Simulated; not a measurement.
# C chain started as a zigzag: period, moment and channels by functional, part 3 of 3

How many channels does the C chain started as a zigzag carry, and how sure is the answer?

DFT PBE, plane waves, PAW; relaxation of a chain's period (the session's first sound run).

So far, conductance of the lead as this run defines it (G₀): 2.00 in steps 3, 5 and 7.

**8. Relaxing the period, cutoff 500 eV**

This step: DFT r2SCAN, plane waves, PAW; relaxation of a chain's period.

The relaxation is repeated under another functional. r2SCAN also reads the kinetic-energy density; it often gives larger moments and wider gaps than PBE, at a higher cost. Against the first PBE run of this kind, the cutoff is 500 eV against 420.

File input.yaml:

```yaml
crystal:
  lattice:
    - [9.0, 0.0, 0.0]
    - [0.0, 7.5, 0.0]
    - [0.0, 0.0, 2.5499526482]
  atoms:
    - { symbol: C, position: [0.462337948, 0.5, 0.0], spin: 0.3 }
    - { symbol: C, position: [0.537662052, 0.5, 0.5], spin: 0.3 }
magnetization:
  spin_polarized: true
kpoints:
  mp_grid: { grid: [1, 1, 32] }
scf:
  occupations: { method: fermi_dirac, width: 0.05 }
hamiltonian:
  xc: r2scan
relax:
  cell: { fix: [a, b, alpha, beta, gamma] }
  max_steps: 60
```

Launch:

```console
$ dft run input.yaml --threads 4 --pin off --max-ram 8192MiB --backend cpu --events-out ev --progress --plain --runs-dir out
```

Numbers of over 12 decimals in the logs are rounded to 6 here.

What it wrote:

```text
[...]
Crystal: 2 atoms, lattice volume = 172.122 Å³
Basis set: ecut = 500 eV, 4411 PW (Γ), exchange–correlation on 288×240×80 points (64 copies of the dense FFT grid, shifted against one another)
Bands: 9, of which v1, the nominal top of the filled ones, is band 4 counted from 1 (3 counted from 0)
Symmetry: 8 space group operations
[...]
0.000000       0.014407       0.000000
        0.000000       0.000000       0.033266
  P = ⅓ Tr σ = 0.0163 GPa (0.163 kbar)
--- Relaxed structure (6 steps of the walk, 6 accepted, 1 SCFs on fresh bases) ---
[...]
cell:  # Å, volume = 172.0725 Å³
    - [9.0, 0.0, 0.0]
    - [0.0, 7.5, 0.0]
    - [0.0, 0.0, 2.549223]
  atoms:
    - { symbol: C, position: [0.500001, 0.5, 0.0] }
    - { symbol: C, position: [0.499999, 0.5, 0.5] }
[key lines of the parts left out:]
SCF converged after 3 iterations
Magnetization: -0.0000 μB (4.0000 up, 4.0000 down)
Free energy (F): -501.195412 eV
Fermi energy:    -4.069556 eV
```

Run time: 29 s. Hardware: 4 threads of Arm Neoverse V2, shared host; peak memory 0.79 GiB.

Relaxation path:

| step | energy less that of the first step (eV) | largest force component (eV/Å) | pressure (GPa) | volume (Å³) |
| --- | --- | --- | --- | --- |
| 1 | 0.0000 | 6.9083 | -3.56 | 172.12 |
| 2 | -0.9073 | 4.5236 | -2.63 | 172.50 |
| 3 | -1.5432 | 0.5438 | 3.29 | 164.06 |
| 4 | -1.8624 | 0.6090 | -0.33 | 172.50 |
| 5 | -1.8964 | 0.0047 | 0.11 | 171.87 |
| 6 | -1.8966 | 0.0001 | 0.01 | 172.07 |
| 7* | -1.8966 | 0.0001 | 0.02 | 172.07 |

Relaxation steps marked * repeat the geometry before them on a plane-wave basis chosen anew for their cell, so energy and pressure can jump there.

Forces are held to the 8 operations that the run works with; a distortion that breaks them can't arise in this run.

| cell as run | before | after | change |
| --- | --- | --- | --- |
| c (Å) | 2.550 | 2.549 | -0.0 % |

The atoms that moved most (Å, along periodic axes as changes of fractional coordinates times the final cell, across vacuum about the mean position):

| atom | dx | dy | dz | length |
| --- | --- | --- | --- | --- |
| C1 | 0.339 | 0.000 | 0.000 | 0.339 |
| C2 | -0.339 | 0.000 | 0.000 | 0.339 |

Final coordinates:

```
C
1.0
     9.00000    0.00000    0.00000
     0.00000    7.50000    0.00000
     0.00000    0.00000    2.54922
C
2
Direct
  0.50000 0.50000 0.00000
  0.50000 0.50000 0.50000
```

The cell's length comes to 2.549 Å, -0.6 % against the first run, with no moment. The two atoms stand evenly on a line, so the true period is half of it.

**9. Bands of the perfect wire, level r2SCAN, cutoff 500 eV**

This step: DFT r2SCAN, plane waves, PAW; channels and complex bands of a perfect chain.

The channels are counted again under r2SCAN, at the period that it gave. Its window is narrower, to save time.

File input.yaml:

```yaml
crystal:
  lattice:
    - [9.0, 0.0, 0.0]
    - [0.0, 7.5, 0.0]
    - [0.0, 0.0, 2.5492225322]
  atoms:
    - { symbol: C, position: [0.500000958, 0.5, 0.0] }
    - { symbol: C, position: [0.499999042, 0.5, 0.5] }
kpoints:
  mp_grid: { grid: [1, 1, 32] }
  band_path: { path: ["Γ", Z], npoints: 60 }
scf:
  occupations: { method: fermi_dirac, width: 0.05 }
hamiltonian:
  xc: r2scan
output:
  transmission:
    e_range: [-0.7, 0.7]
    de: 0.035
    kmesh: [1, 1]
    reduced_basis: true
    leads: [[0, 0]]
  dos: { projected: true, e_range: [-6, 4] }
```

What it wrote:

```text
[...]
Crystal: 2 atoms, lattice volume = 172.073 Å³
Basis set: ecut = 500 eV, 4411 PW (Γ), exchange–correlation on 288×240×80 points (64 copies of the dense FFT grid, shifted against one another)
Bands: 8, of which v1, the nominal top of the filled ones, is band 4 counted from 1 (3 counted from 0)
Symmetry: 16 space group operations
[...]
k-points: 17 of 32
[...]
Fermi energy:    -4.069517 eV
[...]
--- Band table (eV; the first three rows and the last of 17) ---
[...]
--- Transmission ---
  basis      : 711 plane waves across, 4 finite elements along
  points     : 1, standing for a mesh of 1 x 1
[...]
crystal 0  : C2, at the sites [0, 0], period 2.5492 Å: whole cells are its period
[...]
filled         : 0.1 meV over the level at which it is neutral
    channels       : 2.000000e0 a spin
[...]
[key lines of the parts left out:]
SCF converged after 6 iterations
Free energy (F): -501.195412 eV
```

Wall time 8 s (4 threads); peak memory 0.78 GiB.

At the computed energy nearest the Fermi level there are 2 channels a spin, and the thermal average gives 2.00 G₀.

**10. The series together**

Times are for 4 threads of Arm Neoverse V2, shared host. The runs compared:

| no. | level | conductance of the lead as this run defines it (G₀) | time | memory (GiB) |
| --- | --- | --- | --- | --- |
| 1 | PBE | 2.000 | 7.6 s | 0.44 |
| 2 | PBEsol | 2.000 | 7.5 s | 0.43 |
| 3 | LDA | 2.000 | 6.9 s | 0.43 |
| 4 | r2SCAN | 2.000 | 8 s | 0.78 |

**11. Relaxation of atoms and period, cutoff 1115.67 eV**

This step: DFT PBE, plane waves, norm-conserving; relaxation of a chain's period.

The same functional on other atomic datasets tests how far the result hangs on the treatment of the cores. Against the first PBE run of this kind, the cutoff is 1115.67 eV against 420.

File input.yaml:

```yaml
crystal:
  lattice:
    - [9.0, 0.0, 0.0]
    - [0.0, 7.5, 0.0]
    - [0.0, 0.0, 2.5499526482]
  atoms:
    - { symbol: C, position: [0.462337948, 0.5, 0.0], spin: 0.3 }
    - { symbol: C, position: [0.537662052, 0.5, 0.5], spin: 0.3 }
magnetization:
  spin_polarized: true
kpoints:
  mp_grid: { grid: [1, 1, 32] }
scf:
  occupations: { method: fermi_dirac, width: 0.05 }
hamiltonian:
  xc: pbe
  pseudopotentials: { kind: nc, accuracy: standard }
relax:
  cell: { fix: [a, b, alpha, beta, gamma] }
  max_steps: 60
```

What it wrote:

```text
[...]
Crystal: 2 atoms, lattice volume = 172.122 Å³
Basis set: ecut = 1115.666836 eV, 14525 PW (Γ), exchange–correlation on 200×180×60 points (8 copies of the dense FFT grid, shifted against one another)
Bands: 9, of which v1, the nominal top of the filled ones, is band 4 counted from 1 (3 counted from 0)
Symmetry: 8 space group operations
[...]
0.000000       0.016644       0.000000
        0.000000       0.000000       0.003809
  P = ⅓ Tr σ = 0.0073 GPa (0.073 kbar)
--- Relaxed structure (7 steps of the walk, 7 accepted, 1 SCFs on fresh bases) ---
[...]
cell:  # Å, volume = 173.0479 Å³
    - [9.0, 0.0, 0.0]
    - [0.0, 7.5, 0.0]
    - [0.0, 0.0, 2.563673]
  atoms:
    - { symbol: C, position: [0.500000, 0.5, 0.0] }
    - { symbol: C, position: [0.500000, 0.5, 0.500000] }
[key lines of the parts left out:]
SCF converged after 5 iterations
Magnetization: 0.0000 μB (4.0000 up, 4.0000 down)
Free energy (F): -325.883889 eV
Fermi energy:    -4.027801 eV
```

It took 31 s on 4 threads; peak memory 0.83 GiB; 2 min of CPU time.

The cell's length comes to 2.564 Å, -0.1 % against the first run, with no moment. The two atoms stand evenly on a line, so the true period is half of it.

**12. Relaxation of atoms and period**

This step: DFT PBE, plane waves, PAW; relaxation of a chain's period.

No moment formed, so a run without spin should agree; this checks it and saves time.

input.yaml, the sections that differ from step 11:

```yaml
crystal:
  lattice:
    - [9.0, 0.0, 0.0]
    - [0.0, 7.5, 0.0]
    - [0.0, 0.0, 2.5499526482]
  atoms:
    - { symbol: C, position: [0.462337948, 0.5, 0.0] }
    - { symbol: C, position: [0.537662052, 0.5, 0.5] }
hamiltonian:
  xc: pbe
# kpoints, scf, relax: as in step 11
# magnetization: removed
```

What it wrote:

```text
[...]
Crystal: 2 atoms, lattice volume = 172.122 Å³
Basis set: ecut = 420 eV, 3375 PW (Γ), exchange–correlation on 128×108×36 points (8 copies of the dense FFT grid, shifted against one another)
Bands: 8, of which v1, the nominal top of the filled ones, is band 4 counted from 1 (3 counted from 0)
Symmetry: 8 space group operations
[...]
k-points: 17 of 32
[...]
0.000579       0.000000       0.000000
        0.000000       0.019771       0.000000
        0.000000       0.000000      -0.000290
  P = ⅓ Tr σ = 0.0067 GPa (0.067 kbar)
--- Relaxed structure (7 steps of the walk, 7 accepted, 1 SCFs on fresh bases) ---
[...]
cell:  # Å, volume = 173.1482 Å³
    - [9.0, 0.0, 0.0]
    - [0.0, 7.5, 0.0]
    - [0.0, 0.0, 2.565158]
  atoms:
    - { symbol: C, position: [0.500000, 0.5, 0.0] }
    - { symbol: C, position: [0.500000, 0.5, 0.500000] }
[key lines of the parts left out:]
SCF converged after 4 iterations
Free energy (F): -499.917514 eV
Fermi energy:    -4.040855 eV
```

The job ended after 3.4 s (4 threads; peak memory 0.36 GiB; 12 s of CPU time).

The cell's length comes to 2.565 Å, +0.0 % against the first run, with spin left out. The two atoms stand evenly on a line, so the true period is half of it.

**13. The series together**

Times are for 4 threads of Arm Neoverse V2, shared host. The series side by side:

| no. | level | cell length along the wire (Å) | time | memory (GiB) |
| --- | --- | --- | --- | --- |
| 1 | PBE | 2.565 | 8.7 s | 0.39 |
| 2 | PBEsol | 2.563 | 7.8 s | 0.39 |
| 3 | LDA | 2.550 | 6.4 s | 0.37 |
| 4 | r2SCAN | 2.549 | 29 s | 0.79 |
| 5 | PBE, NC files | 2.564 | 31 s | 0.83 |
| 6 | PBE, no spin | 2.565 | 3.4 s | 0.36 |

**14. With spin-orbit coupling**

This step: DFT PBE, plane waves, fully relativistic PAW; channels of a perfect chain with spin-orbit coupling.

Spin-orbit coupling mixes the spins and splits bands that cross or touch without it, so it can open or close channels. Fully relativistic datasets take the place of the scalar ones. The window is narrow, since spinor matrices are twice as large.

File input.yaml:

```yaml
crystal:
  lattice:
    - [9.0, 0.0, 0.0]
    - [0.0, 7.5, 0.0]
    - [0.0, 0.0, 2.5651506509]
  atoms:
    - { symbol: C, position: [0.499999787, 0.5, 0.0] }
    - { symbol: C, position: [0.500000213, 0.5, 0.5] }
kpoints:
  mp_grid: { grid: [1, 1, 32] }
  band_path: { path: ["Γ", Z], npoints: 60 }
scf:
  occupations: { method: fermi_dirac, width: 0.05 }
hamiltonian:
  xc: pbe
  pseudopotentials: { kind: paw_fr }
output:
  transmission:
    e_range: [-0.42, 0.42]
    de: 0.035
    kmesh: [1, 1]
    reduced_basis: false
    leads: [[0, 0]]
magnetization:
  noncollinear: true
  spin_orbit: true
```

What it wrote:

```text
[...]
non-collinear run that drives no moment, with spin-orbit: no starting moment large enough to seed its density (crystal.atoms[].spin), no starting occupations that ask for one, no magnetisation constraint and no magnetic field, so the semilocal B_xc is pinned to zero
Crystal: 2 atoms, lattice volume = 173.148 Å³
Basis set: ecut = 420 eV, 3391 PW (Γ)
Bands: 16, of which v1, the nominal top of the filled ones, is band 8 counted from 1 (7 counted from 0)
Symmetry: 16 space group operations + 16 with time reversal
[...]
k-points: 17 of 32
Projection manifold: j_resolved (fully-relativistic pseudo-atomic orbitals)
[...]
SCF iter   1: F=—  HF=-501.433612 eV  |F-HF|=—  |Δ(HF+E_count)|=         —  Δρ=4.63e-2  dr2=3.60e0  dr2_m=0.00e0 (ungated)  ethr=3.10e-3  |M|=0.00e0 ∫|m|=0.00e0 μB  |m|>n=0.0e0 m-floor=0.0e0 τ_xc=0.0e0  β_m=1.00  ⟨swp⟩=11.1  Hψ=1188  notcnv=0
[...]
spin=Noncollinear: LDOS preconditioning applied to the charge; magnetization (m_x, m_y, m_z) channels mix plain (no charge-response kernel on spin).
SCF iter   2: F=—  HF=-499.812730 eV  |F-HF|=—  |Δ(HF+E_count)|=    1.62e0  Δρ=1.29e-2  dr2=1.11e-1  dr2_m=0.00e0 (ungated)  ethr=3.10e-3  |M|=0.00e0 ∫|m|=0.00e0 μB  |m|>n=0.0e0 m-floor=0.0e0 τ_xc=0.0e0  β_m=0.96  ⟨swp⟩=4.3  Hψ=427  notcnv=0  defer=34
[...]
SCF iter   7: F=-499.918303 eV  HF=-499.918303 eV  |F-HF|=3.60e-8  |Δ(HF+E_count)|=   3.15e-6  Δρ=2.07e-6  dr2=2.87e-9  dr2_m=0.00e0 (ungated)  ethr=1.25e-9  |M|=0.00e0 ∫|m|=0.00e0 μB  |m|>n=0.0e0 m-floor=0.0e0 τ_xc=0.0e0  ⟨swp⟩=15.1  Hψ=932  notcnv=0
SCF 1 converged in 7 iterations: F = -499.918303 eV  dr2 = 2.87e-9
[...]
transmission: 4 of 4 steps passed
SCF converged after 7 iterations
Magnetization: |M| = 0.0000 μB,  M = (+0.0000, +0.0000, +0.0000) μB
Absolute magnetization: 0.0000 μB (∫|m|)
  site 0: m = (+0.0000, +0.0000, +0.0000) μB, |m| = 0.0000 μB  (R = 0.53 Å)
  site 1: m = (+0.0000, +0.0000, +0.0000) μB, |m| = 0.0000 μB  (R = 0.53 Å)
Free energy (F): -499.918303 eV
[...]
Internal energy: -499.909644 eV  (E = F + TS)
E sigma→0 (E₀):  -499.913973 eV
Entropy (-TS):   -0.008659 eV (-4.329 meV/atom)
Fermi energy:    -4.040853 eV
[...]
--- Band table (eV; the first three rows and the last of 17) ---
  k-point 0: bands = [... 4 lower, -9.3638, -9.3638, -9.3582, -9.3582, 0.1226, 0.1226, 2.0067, 2.0067, ... 4 higher]
  k-point 1: bands = [... 4 lower, -9.3427, -9.3427, -9.3371, -9.3371, 0.1441, 0.1441, 2.0289, 2.0289, ... 4 higher]
  k-point 2: bands = [... 4 lower, -9.2793, -9.2793, -9.2737, -9.2737, 0.2083, 0.2083, 2.0954, 2.0954, ... 4 higher]
  k-point 16: bands = [... 4 lower, -4.0440, -4.0440, -4.0440, -4.0440, -4.0377, -4.0377, -4.0377, -4.0377, ... 4 higher]
--- Transmission ---
  basis      : 595 plane waves across, 4 finite elements along
  points     : 1, standing for a mesh of 1 x 1
[...]
crystal 0  : C2, at the sites [0, 0], period 2.5652 Å: whole cells are its period
[...]
filled         : 0.9 meV over the level at which it is neutral
    channels       : 4.000000e0 of both spins
[...]
```

The job ended after 6.7 min (4 threads; peak memory 3.9 GiB; 23 min of CPU time).

This step gave:

* energy at zero smearing: -499.9140 eV
* channels at the energy nearest the Fermi level, both spins: 4

The open channels of the lead, both spins stays at 4 for energy from -0.42 to 0.42 eV.

The slowest values at each energy, most degenerate partners merged, listed up to 1.5 1/Å. Table of Im kz of the slowest decaying states by energy, zero at the Fermi level:

| energy (eV) | decay 1 (Å⁻¹) | decay 2 (Å⁻¹) | decay 3 (Å⁻¹) | decay 4 (Å⁻¹) |
| --- | --- | --- | --- | --- |
| -0.420 | 0.868 | 1.11 | 1.31 | 1.31 |
| -0.385 | 0.867 | 1.11 | 1.30 | 1.31 |
| -0.350 | 0.867 | 1.11 | 1.30 | 1.30 |
| -0.315 | 0.867 | 1.10 | 1.30 | 1.30 |
| -0.280 | 0.867 | 1.10 | 1.29 | 1.30 |
| -0.245 | 0.866 | 1.09 | 1.29 | 1.29 |
| -0.210 | 0.866 | 1.09 | 1.28 | 1.29 |
| -0.175 | 0.866 | 1.08 | 1.28 | 1.29 |
| -0.140 | 0.865 | 1.08 | 1.28 | 1.28 |
| -0.105 | 0.865 | 1.08 | 1.27 | 1.28 |
| -0.070 | 0.865 | 1.07 | 1.27 | 1.28 |
| -0.035 | 0.864 | 1.07 | 1.27 | 1.27 |
| 0.000 | 0.864 | 1.06 | 1.26 | 1.27 |
| 0.035 | 0.864 | 1.06 | 1.26 | 1.27 |
| 0.070 | 0.863 | 1.05 | 1.26 | 1.26 |
| 0.105 | 0.863 | 1.05 | 1.25 | 1.26 |
| 0.140 | 0.862 | 1.04 | 1.25 | 1.25 |
| 0.175 | 0.862 | 1.04 | 1.24 | 1.25 |
| 0.210 | 0.861 | 1.04 | 1.24 | 1.25 |
| 0.245 | 0.861 | 1.03 | 1.24 | 1.24 |
| 0.280 | 0.860 | 1.03 | 1.23 | 1.24 |
| 0.315 | 0.860 | 1.02 | 1.23 | 1.24 |
| 0.350 | 0.860 | 1.02 | 1.23 | 1.23 |
| 0.385 | 0.859 | 1.01 | 1.22 | 1.23 |
| 0.420 | 0.858 | 1.01 | 1.22 | 1.22 |

Electronic bands along the path, in eV, zero at the Fermi level:

| point | band 5 | band 6 | band 7 | band 8 | band 9 | band 10 | band 11 | band 12 |
| --- | --- | --- | --- | --- | --- | --- | --- | --- |
| Γ | -5.32 | -5.32 | -5.32 | -5.32 | 4.16 | 4.16 | 6.05 | 6.05 |
| halfway | -3.98 | -3.98 | -3.97 | -3.97 | 5.53 | 5.53 | 6.18 | 6.18 |
| Z | 0.00 | 0.00 | 0.00 | 0.00 | 0.00 | 0.00 | 0.00 | 0.00 |

At the computed energy nearest the Fermi level there are 4 spinor channels, and the thermal average gives 2.00 G₀.

**15. The same system on other settings**

This step: DFT PBE, plane waves, PAW; channels and complex bands of a perfect chain; changed: scf.convergence.dr2_threshold = 0.0001, kpoints.mp_grid.grid = [1, 1, 11].

The atoms of the run on the perfect lead (PBE) are kept and the input is varied, to see whether the result depends on it. The ELF is not written this time.

File input.yaml:

```yaml
crystal:
  lattice:
    - [9.0, 0.0, 0.0]
    - [0.0, 7.5, 0.0]
    - [0.0, 0.0, 2.5651506509]
  atoms:
    - { symbol: C, position: [0.499999787, 0.5, 0.0] }
    - { symbol: C, position: [0.500000213, 0.5, 0.5] }
kpoints:
  mp_grid: { grid: [1, 1, 11] }
  band_path: { path: ["Γ", Z], npoints: 60 }
scf:
  occupations: { method: fermi_dirac, width: 0.05 }
  convergence: { dr2_threshold: 0.0001 }
hamiltonian:
  xc: pbe
output:
  transmission:
    e_range: [-2, 2]
    de: 0.035
    kmesh: [1, 1]
    reduced_basis: true
    leads: [[0, 0]]
  dos: { projected: true, e_range: [-6, 4] }
  write_potential: true
  write_density: true
  volumetric_format: npy
```

What it wrote:

```text
[...]
Crystal: 2 atoms, lattice volume = 173.148 Å³
Basis set: ecut = 420 eV, 3391 PW (Γ)
Bands: 8, of which v1, the nominal top of the filled ones, is band 4 counted from 1 (3 counted from 0)
Symmetry: 16 space group operations
[...]
k-points: 6 of 11
[...]
SCF iter   1: F=—  HF=-499.977380 eV  |F-HF|=—  |Δ(HF+E_count)|=         —  Δρ=2.86e-3  dr2=5.66e-3  ethr=1.77e-3  ⟨swp⟩=4.8  Hψ=344  notcnv=0
[...]
SCF iter   6: F=-499.979921 eV  HF=-499.979921 eV  |F-HF|=7.94e-9  |Δ(HF+E_count)|=   3.43e-8  Δρ=2.54e-6  dr2=1.11e-8  ethr=1.15e-9  ⟨swp⟩=2.7  Hψ=233  notcnv=0
SCF 1 converged in 6 iterations: F = -499.979921 eV  dr2 = 1.11e-8
[...]
transmission: 4 of 24 steps passed
transmission: 8 of 24 steps passed
[...]
transmission: 24 of 24 steps passed
[...]
SCF converged after 6 iterations
Free energy (F): -499.979921 eV
[...]
Internal energy: -499.979921 eV  (E = F + TS)
E sigma→0 (E₀):  -499.979921 eV
Fermi energy:    -4.004041 eV
[...]
--- Band table (eV; the first three rows and the last of 6) ---
[...]
--- Transmission ---
  basis      : 595 plane waves across, 4 finite elements along
  points     : 1, standing for a mesh of 1 x 1
[...]
crystal 0  : C2, at the sites [0, 0], period 2.5652 Å: whole cells are its period
[...]
filled         : 39.1 meV over the level at which it is neutral
    channels       : 2.000000e0 a spin
[...]
```

Elapsed: 7.2 s, on 4 threads; peak memory 0.42 GiB; 25 s of CPU time.

Residual by cycle:

cycle, log10 residual and a bar from the least value:
```
        1       -2.2 ##############################
        2       -2.9 ###########################
        3       -5.4 #############
        4       -6.5 #######
        5       -7.0 #####
        6       -8.0
```

The run finished with changed settings (scf.convergence.dr2_threshold = 0.0001 and kpoints.mp_grid.grid = [1, 1, 11]); it serves as a test.

**16. Results**

| Quantity | Value |
| --- | --- |
| cell length, PBE | 2.565 Å |
| cell length, PBEsol | 2.563 Å |
| cell length, LDA | 2.550 Å |
| cell length, r2SCAN | 2.549 Å |
| cell length, PBE, NC files | 2.564 Å |
| cell length, PBE, no spin | 2.565 Å |
| conductance, PBE | 2.00 G₀ |
| conductance, PBEsol | 2.00 G₀ |
| conductance, LDA | 2.00 G₀ |
| conductance, r2SCAN | 2.00 G₀ |
| conductance, with spin-orbit coupling | 2.00 G₀ |

Under PBE the cell's length is 2.57 Å, no moment survives, and it is a metal with 2 channels a spin next to the Fermi level, 2.00 G₀ at 300 K. The cell's length spans 0.6 % over the functionals, shortest under r2SCAN and longest under PBE. A perfect wire passes every open channel, so the conductance counts half a G₀ for each forward-moving state at the Fermi level, spin by spin. At the relaxed period it is a straight line with bonds of 1.28 Å. Transport is coherent and elastic here: the atoms are frozen, so scattering by vibrations plays no part.

[Logs are printed without paths, hosts, clocks, repeated set-up lines and the standing remarks that a program may print on its own settings, such as how far it seeks lower states.]

[Hosts, paths, dates, database ids (printed as entryN), source tags and the programs' standing remarks are cut or masked in the printed files.]
